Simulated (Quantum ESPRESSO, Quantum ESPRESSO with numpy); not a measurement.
# Strain and the band edges of Rb3TeBr (invented, antiperovskite type), part 2 of 2

Wanted: volume and shear deformation potentials of Rb3TeBr (invented, antiperovskite type), with elastic constants from the same runs. The cell was relaxed beforehand at this level; its volume lies 20.5 % under that of the starting entry.

Quantum ESPRESSO 7.5; DFT PBE, scalar-relativistic, plane waves, GBRV ultrasoft pseudopotentials.

So far. Step 6 (Ground state of the strained cell: uniform, -1 %): The run ends at a pressure of 0.24 GPa. Step 8 (Ground state of the strained cell: along z, +1 %): The run ends at a pressure of -0.07 GPa.

## Step 10: Ground state of the strained cell: along z, -1 %

The opposite sign, so that central differences cancel the even orders.

The cell differs from the one that the last finished run ended in (c 6.981 → 6.843 Å).

scf.in reads:

```
 &control
    calculation='scf',
    prefix='x',
    outdir='./tmp',
    pseudo_dir='./pseudo',
    tprnfor=.true.,
    tstress=.true.,
 /
 &system
    ibrav=0,
    nat=5,
    ntyp=3,
    ecutwfc=40.0,
    ecutrho=240.0,
    occupations='fixed',
    nbnd=22,
 /
 &electrons
    conv_thr=1.0d-10,
    mixing_beta=0.7,
    electron_maxstep=100,
 /
ATOMIC_SPECIES
 Br     79.9040  Br.upf
 Te    127.6000  Te.upf
 Rb     85.4678  Rb.upf
CELL_PARAMETERS angstrom
     6.912070083    0.000000000    0.000000000
     0.000000000    6.912070083    0.000000000
     0.000000000    0.000000000    6.842949382
ATOMIC_POSITIONS crystal
 Br     0.000000000   0.000000000   0.000000000
 Te     0.500000000   0.500000000   0.500000000
 Rb     0.500000000   0.500000000   0.000000000
 Rb     0.500000000   0.000000000   0.500000000
 Rb     0.000000000   0.500000000   0.500000000
K_POINTS automatic
 4 4 4 0 0 0
```

Launch:

```bash
$ OMP_NUM_THREADS=1 mpirun -n 4 pw.x -nk 4 -in scf.in > scf.out
```

The log of the run:

```text
[banner, memory and clock lines left out]
Program PWSCF v.7.5

     Message from routine setup:
     using ibrav=0 with symmetry is DISCOURAGED, use correct ibrav instead

     G-vector sticks info

     bravais-lattice index     =            0
     lattice parameter (alat)  =      13.0619  a.u.
     unit-cell volume          =    2206.2575 (a.u.)^3
     number of atoms/cell      =            5
     number of atomic types    =            3
     number of electrons       =        40.00
[...]
atom    5 type  3   force =     0.00000000    0.00000000    0.00000000

     Total force =     0.000000     Total SCF correction =     0.000000

     Computing stress (Cartesian axis) and pressure

     negative rho (up, down):  2.217E-01 0.000E+00
          total   stress  (Ry/bohr**3)                   (kbar)     P=        0.80
[...]
0.00000000   0.00000062   0.00000000            0.00        0.09        0.00
   0.00000000   0.00000000   0.00001503            0.00        0.00        2.21

     XML data file, charge density, pseudopotentials, collected wavefunctions
[key lines of the parts left out:]
!    total energy              =    -233.20888143 Ry
convergence has been achieved in  13 iterations
```

Elapsed: 39 s, on 4 MPI ranks of Intel Xeon Platinum 8488C (Sapphire Rapids), shared host; peak memory 0.25 GiB; 2.6 min of CPU time.

The run ends at a pressure of 0.08 GPa.

## Step 11: Strained cell: along z, -1 %

bands.in reads:

```
 &control
  verbosity = 'high'
    calculation='bands',
    prefix='x',
    outdir='./tmp',
    pseudo_dir='./pseudo',
 /
 &system
  nbnd = 29
    ibrav=0,
    nat=5,
    ntyp=3,
    ecutwfc=40.0,
    ecutrho=240.0,
    occupations='fixed',
 /
 &electrons
  diago_full_acc = .true.
  diago_thr_init = 1.0d-9
    conv_thr=1.0d-10,
    mixing_beta=0.7,
    electron_maxstep=100,
 /
ATOMIC_SPECIES
 Br     79.9040  Br.upf
 Te    127.6000  Te.upf
 Rb     85.4678  Rb.upf
CELL_PARAMETERS angstrom
     6.912070083    0.000000000    0.000000000
     0.000000000    6.912070083    0.000000000
     0.000000000    0.000000000    6.842949382
ATOMIC_POSITIONS crystal
 Br     0.000000000   0.000000000   0.000000000
 Te     0.500000000   0.500000000   0.500000000
 Rb     0.500000000   0.500000000   0.000000000
 Rb     0.500000000   0.000000000   0.500000000
 Rb     0.000000000   0.500000000   0.500000000
K_POINTS crystal
 2
   0.000000000  0.000000000  0.000000000 1
   0.000000000  0.000000000  0.000000000 1
```

Launch:

```bash
$ OMP_NUM_THREADS=1 mpirun -n 4 pw.x -nk 4 -in bands.in > bands.out
```

The log of the run:

```text
[banner, memory and clock lines left out]
Program PWSCF v.7.5

     Atomic positions and unit cell read from directory:
     ./tmp/x.save/

     Message from routine setup:
     using ibrav=0 with symmetry is DISCOURAGED, use correct ibrav instead

     Message from routine divide_et_impera:
     suboptimal parallelization: some nodes have no k-points

     G-vector sticks info

     bravais-lattice index     =            0
     lattice parameter (alat)  =      13.0619  a.u.
     unit-cell volume          =    2206.2575 (a.u.)^3
     number of atoms/cell      =            5
[...]
-26.0527 -26.0479 -26.0113 -12.0626 -10.2293 -10.2209 -10.2209 -10.1997
   -10.1762 -10.1762 -10.0580 -10.0580 -10.0330  -7.8630  -0.3159  -0.3159
    -0.3125   0.8949   0.8949   0.9277   2.4755   4.3601   4.4025   4.8695
     4.8781   4.8781   6.8961   6.8961   6.9434

          k = 0.0000 0.0000 0.0000 (  9395 PWs)   bands (ev):

   -26.0527 -26.0479 -26.0113 -12.0626 -10.2293 -10.2209 -10.2209 -10.1997
   -10.1762 -10.1762 -10.0580 -10.0580 -10.0330  -7.8630  -0.3159  -0.3159
    -0.3125   0.8949   0.8949   0.9277   2.4755   4.3601   4.4025   4.8695
     4.8781   4.8781   6.8961   6.8961   6.9434

     XML data file, pseudopotentials, collected wavefunctions
```

Run time: 6.4 s. Hardware: 4 MPI ranks; peak memory 0.19 GiB; 25 s of CPU time.

From the highest filled level of the list; bands 1 to 20 are filled. Levels at the listed points:

```csv
k1,k2,k3,band 18 (eV),band 19 (eV),band 20 (eV),band 21 (eV),band 22 (eV),band 23 (eV)
0,0,0,-0.0328,-0.0328,0,1.548,3.432,3.475
0,0,0,-0.0328,-0.0328,0,1.548,3.432,3.475
```

## Step 12: Ground state of the strained cell: shear along [111], +1 %

A shear along [111] gives the trigonal potential and C44.

The cell differs from the one that the last finished run ended in (c 6.843 → 6.913 Å, α 90.0 → 88.8°, β 90.0 → 88.8°, γ 90.0 → 88.8°).

scf.in: that of step 10 with these lines changed.

```diff
@@ -27,5 +27,5 @@
 CELL_PARAMETERS angstrom
-     6.912070083    0.000000000    0.000000000
-     0.000000000    6.912070083    0.000000000
-     0.000000000    0.000000000    6.842949382
+     6.912070083    0.069120701    0.069120701
+     0.069120701    6.912070083    0.069120701
+     0.069120701    0.069120701    6.912070083
 ATOMIC_POSITIONS crystal
```

Launch:

```bash
$ OMP_NUM_THREADS=1 mpirun -n 4 pw.x -nk 4 -in scf.in > scf.out
```

The log of the run:

```text
[banner, memory and clock lines left out]
Program PWSCF v.7.5

     Message from routine setup:
     using ibrav=0 with symmetry is DISCOURAGED, use correct ibrav instead

     G-vector sticks info

     bravais-lattice index     =            0
     lattice parameter (alat)  =      13.0632  a.u.
     unit-cell volume          =    2227.8788 (a.u.)^3
     number of atoms/cell      =            5
     number of atomic types    =            3
     number of electrons       =        40.00
[...]
atom    5 type  3   force =     0.00000000   -0.00000000   -0.00000000

     Total force =     0.000000     Total SCF correction =     0.000000

     Computing stress (Cartesian axis) and pressure

     negative rho (up, down):  2.210E-01 0.000E+00
          total   stress  (Ry/bohr**3)                   (kbar)     P=        0.00
[...]
-0.00000185   0.00000001  -0.00000185           -0.27        0.00       -0.27
  -0.00000185  -0.00000185   0.00000001           -0.27       -0.27        0.00

     XML data file, charge density, pseudopotentials, collected wavefunctions
[key lines of the parts left out:]
!    total energy              =    -233.20892580 Ry
convergence has been achieved in  13 iterations
```

It took 33 s on 4 MPI ranks; peak memory 0.25 GiB; 2.2 min of CPU time.

The run ends at a pressure of 0.00 GPa.

## Step 13: Strained cell: shear along [111], +1 %

bands.in: that of step 11 with these lines changed.

```diff
@@ -28,5 +28,5 @@
 CELL_PARAMETERS angstrom
-     6.912070083    0.000000000    0.000000000
-     0.000000000    6.912070083    0.000000000
-     0.000000000    0.000000000    6.842949382
+     6.912070083    0.069120701    0.069120701
+     0.069120701    6.912070083    0.069120701
+     0.069120701    0.069120701    6.912070083
 ATOMIC_POSITIONS crystal
```

Launch:

```bash
$ OMP_NUM_THREADS=1 mpirun -n 4 pw.x -nk 4 -in bands.in > bands.out
```

The log of the run:

```text
[banner, memory and clock lines left out]
Program PWSCF v.7.5

     Atomic positions and unit cell read from directory:
     ./tmp/x.save/

     Message from routine setup:
     using ibrav=0 with symmetry is DISCOURAGED, use correct ibrav instead

     Message from routine divide_et_impera:
     suboptimal parallelization: some nodes have no k-points

     G-vector sticks info

     bravais-lattice index     =            0
     lattice parameter (alat)  =      13.0632  a.u.
     unit-cell volume          =    2227.8788 (a.u.)^3
     number of atoms/cell      =            5
[...]
-26.1055 -26.0986 -26.0986 -12.0920 -10.2926 -10.2751 -10.2751 -10.2542
   -10.2542 -10.2414 -10.1154 -10.1080 -10.1080  -7.8991  -0.3463  -0.3463
    -0.3415   0.8450   0.8588   0.8588   2.4257   4.3308   4.3308   4.7951
     4.8502   4.8502   6.7198   6.8885   6.8885

          k = 0.0000 0.0000 0.0000 (  9519 PWs)   bands (ev):

   -26.1055 -26.0986 -26.0986 -12.0920 -10.2926 -10.2751 -10.2751 -10.2542
   -10.2542 -10.2414 -10.1154 -10.1080 -10.1080  -7.8991  -0.3463  -0.3463
    -0.3415   0.8450   0.8588   0.8588   2.4257   4.3308   4.3308   4.7951
     4.8502   4.8502   6.7198   6.8885   6.8885

     XML data file, pseudopotentials, collected wavefunctions
```

Run time: 7.3 s. Hardware: 4 MPI ranks; peak memory 0.19 GiB.

From the highest filled level of the list; bands 1 to 20 are filled. Levels at the listed points:

```csv
k1,k2,k3,band 18 (eV),band 19 (eV),band 20 (eV),band 21 (eV),band 22 (eV),band 23 (eV)
0,0,0,-0.0138,0,0,1.567,3.472,3.472
0,0,0,-0.0138,0,0,1.567,3.472,3.472
```

## Step 14: Ground state of the strained cell: shear along [111], -1 %

The same strain reversed: the difference of the two runs gives the linear term.

The cell differs from the one that the last finished run ended in (α 88.8 → 91.1°, β 88.8 → 91.1°, γ 88.8 → 91.1°).

scf.in: that of step 12 with these lines changed.

```diff
@@ -27,5 +27,5 @@
 CELL_PARAMETERS angstrom
-     6.912070083    0.069120701    0.069120701
-     0.069120701    6.912070083    0.069120701
-     0.069120701    0.069120701    6.912070083
+     6.912070083   -0.069120701   -0.069120701
+    -0.069120701    6.912070083   -0.069120701
+    -0.069120701   -0.069120701    6.912070083
 ATOMIC_POSITIONS crystal
```

Launch:

```bash
$ OMP_NUM_THREADS=1 mpirun -n 4 pw.x -nk 4 -in scf.in > scf.out
```

The log of the run:

```text
[banner, memory and clock lines left out]
Program PWSCF v.7.5

     Message from routine setup:
     using ibrav=0 with symmetry is DISCOURAGED, use correct ibrav instead

     G-vector sticks info

     bravais-lattice index     =            0
     lattice parameter (alat)  =      13.0632  a.u.
     unit-cell volume          =    2227.8699 (a.u.)^3
     number of atoms/cell      =            5
     number of atomic types    =            3
     number of electrons       =        40.00
[...]
atom    5 type  3   force =    -0.00000000   -0.00000000   -0.00000000

     Total force =     0.000000     Total SCF correction =     0.000000

     Computing stress (Cartesian axis) and pressure

     negative rho (up, down):  2.210E-01 0.000E+00
          total   stress  (Ry/bohr**3)                   (kbar)     P=        0.00
[...]
0.00000204   0.00000001   0.00000204            0.30        0.00        0.30
   0.00000204   0.00000204   0.00000001            0.30        0.30        0.00

     XML data file, charge density, pseudopotentials, collected wavefunctions
[key lines of the parts left out:]
!    total energy              =    -233.20891526 Ry
convergence has been achieved in  13 iterations
```

The job ended after 31 s (4 MPI ranks; peak memory 0.25 GiB; 2.1 min of CPU time).

The run ends at a pressure of 0.00 GPa.

## Step 15: Strained cell: shear along [111], -1 %

bands.in: that of step 13 with these lines changed.

```diff
@@ -28,5 +28,5 @@
 CELL_PARAMETERS angstrom
-     6.912070083    0.069120701    0.069120701
-     0.069120701    6.912070083    0.069120701
-     0.069120701    0.069120701    6.912070083
+     6.912070083   -0.069120701   -0.069120701
+    -0.069120701    6.912070083   -0.069120701
+    -0.069120701   -0.069120701    6.912070083
 ATOMIC_POSITIONS crystal
```

Launch:

```bash
$ OMP_NUM_THREADS=1 mpirun -n 4 pw.x -nk 4 -in bands.in > bands.out
```

The log of the run:

```text
[banner, memory and clock lines left out]
Program PWSCF v.7.5

     Atomic positions and unit cell read from directory:
     ./tmp/x.save/

     Message from routine setup:
     using ibrav=0 with symmetry is DISCOURAGED, use correct ibrav instead

     Message from routine divide_et_impera:
     suboptimal parallelization: some nodes have no k-points

     G-vector sticks info

     bravais-lattice index     =            0
     lattice parameter (alat)  =      13.0632  a.u.
     unit-cell volume          =    2227.8699 (a.u.)^3
     number of atoms/cell      =            5
[...]
-26.1055 -26.0986 -26.0986 -12.0918 -10.2866 -10.2866 -10.2695 -10.2585
   -10.2457 -10.2457 -10.1128 -10.1128 -10.1056  -7.8990  -0.3466  -0.3435
    -0.3435   0.8491   0.8491   0.8647   2.4257   4.3308   4.3308   4.8129
     4.8129   4.8701   6.7759   6.7759   6.9448

          k = 0.0000 0.0000 0.0000 (  9519 PWs)   bands (ev):

   -26.1055 -26.0986 -26.0986 -12.0918 -10.2866 -10.2866 -10.2695 -10.2585
   -10.2457 -10.2457 -10.1128 -10.1128 -10.1056  -7.8990  -0.3466  -0.3435
    -0.3435   0.8491   0.8491   0.8647   2.4257   4.3308   4.3308   4.8129
     4.8129   4.8701   6.7759   6.7759   6.9448

     XML data file, pseudopotentials, collected wavefunctions
```

Run time: 6.5 s. Hardware: 4 MPI ranks; peak memory 0.19 GiB; 25 s of CPU time.

From the highest filled level of the list; bands 1 to 20 are filled. Levels at the listed points:

| k1 | k2 | k3 | band 18 (eV) | band 19 (eV) | band 20 (eV) | band 21 (eV) | band 22 (eV) | band 23 (eV) |
| --- | --- | --- | --- | --- | --- | --- | --- | --- |
| 0 | 0 | 0 | -0.0157 | -0.0157 | 0 | 1.561 | 3.466 | 3.466 |
| 0 | 0 | 0 | -0.0157 | -0.0157 | 0 | 1.561 | 3.466 | 3.466 |

## Step 16: Deformation potentials

Levels of different cells share no zero. Differences between bands need none; single edges are taken against the potential at the nuclei and a deep semicore band.

This step: DFT PBE, scalar-relativistic, plane waves, GBRV ultrasoft pseudopotentials (Quantum ESPRESSO with numpy post-processing).

Numbers from this step:

```
bulk modulus                            : 7.5 GPa
conduction volume potential             : 1.378 eV, from the deepest semicore band
valence volume potential                : 1.049 eV, from the deepest semicore band
C11                                     : 20.8 GPa
C12                                     : 0.8 GPa
C44                                     : 1.4 GPa
shear deformation potential b           : -1.036 eV (Bir-Pikus, valence band at Γ)
shear deformation potential d           : -0.284 eV (Bir-Pikus, valence band at Γ)
effective acoustic potentials           : 1.38, 2.08 eV, electrons and holes, as the scattering model takes them: the volume part, with a shear part where a uniaxial potential or b and d were obtained; below cubic symmetry the r.m.s. over the strain directions that were run, each counted once
volume deformation potential of the gap : 0.329 eV, dE_gap/dlnV
pressure coefficient of the gap         : -43.9 meV/GPa
```

Central differences at +-0.01; hydro per unit volume strain; trig: xy = yz = xz; mean over a degenerate set; potential at the nuclei: smooth potential under a Gaussian of 0.2 Å, mean over atoms; neither reference gives absolute potentials. Deformation, by row:

| strain | band | point | kx (Å⁻¹) | ky (Å⁻¹) | kz (Å⁻¹) | dE/d(strain), from the electrostatic potential at the nuclei (eV) | the same from the deepest semicore band (eV) | lowest branch less the mean (eV) | highest branch less the mean (eV) |
| --- | --- | --- | --- | --- | --- | --- | --- | --- | --- |
| hydro | conduction | Γ | 0 | 0 | 0 | 0.653 | 1.378 | - | - |
| hydro | valence | Γ | 0 | 0 | 0 | 0.325 | 1.049 | 0 | 0 |
| zz | conduction | Γ | 0 | 0 | 0 | 0.654 | 1.967 | - | - |
| zz | valence | Γ | 0 | 0 | 0 | 0.324 | 1.638 | -2.073 | 1.036 |
| trig | conduction | Γ | 0 | 0 | 0 | 0.003 | 0.003 | - | - |
| trig | valence | Γ | 0 | 0 | 0 | -0.002 | -0.003 | -0.983 | 0.492 |

One per cent more volume, by uniform scaling, moves the gap of 1.57 eV by +3 meV.

## Step 17: What came out

- bulk modulus: 7.5 GPa
- conduction volume potential: 1.378 eV, from the deepest semicore band
- valence volume potential: 1.049 eV, from the deepest semicore band
- C11: 20.8 GPa
- C12: 0.8 GPa
- C44: 1.4 GPa
- shear deformation potential b: -1.036 eV (Bir-Pikus, valence band at Γ)
- shear deformation potential d: -0.284 eV (Bir-Pikus, valence band at Γ)
- effective acoustic potentials: 1.38, 2.08 eV, electrons and holes, as the scattering model takes them: the volume part, with a shear part where a uniaxial potential or b and d were obtained; below cubic symmetry the r.m.s. over the strain directions that were run, each counted once
- volume deformation potential of the gap: 0.329 eV, dE_gap/dlnV
- pressure coefficient of the gap: -43.9 meV/GPa

What this shows: The gap changes by 0.33 eV per unit of uniform volume strain, and by -44 meV per GPa of hydrostatic pressure. Uniform shrinking of the cell narrows the gap. Differences between bands need no reference. Shifts of a single edge depend on the reference, and neither one used here is absolute. Spin–orbit coupling is left out, which can shift and split bands of the heavier elements. The structure was built on a prototype and is not known to exist; its stability against other structures was not tested. A zone-centre mode is imaginary: this structure is unstable and would distort.

[Launcher and loader lines and one remark on files are left out of these logs.]

[Logs are printed without paths, hosts, clocks, repeated set-up lines and the standing remarks that a program may print on its own settings, such as how far it seeks lower states.]

[Hosts, paths, dates, database ids (printed as entryN), source tags and the programs' standing remarks are cut or masked in the printed files.]
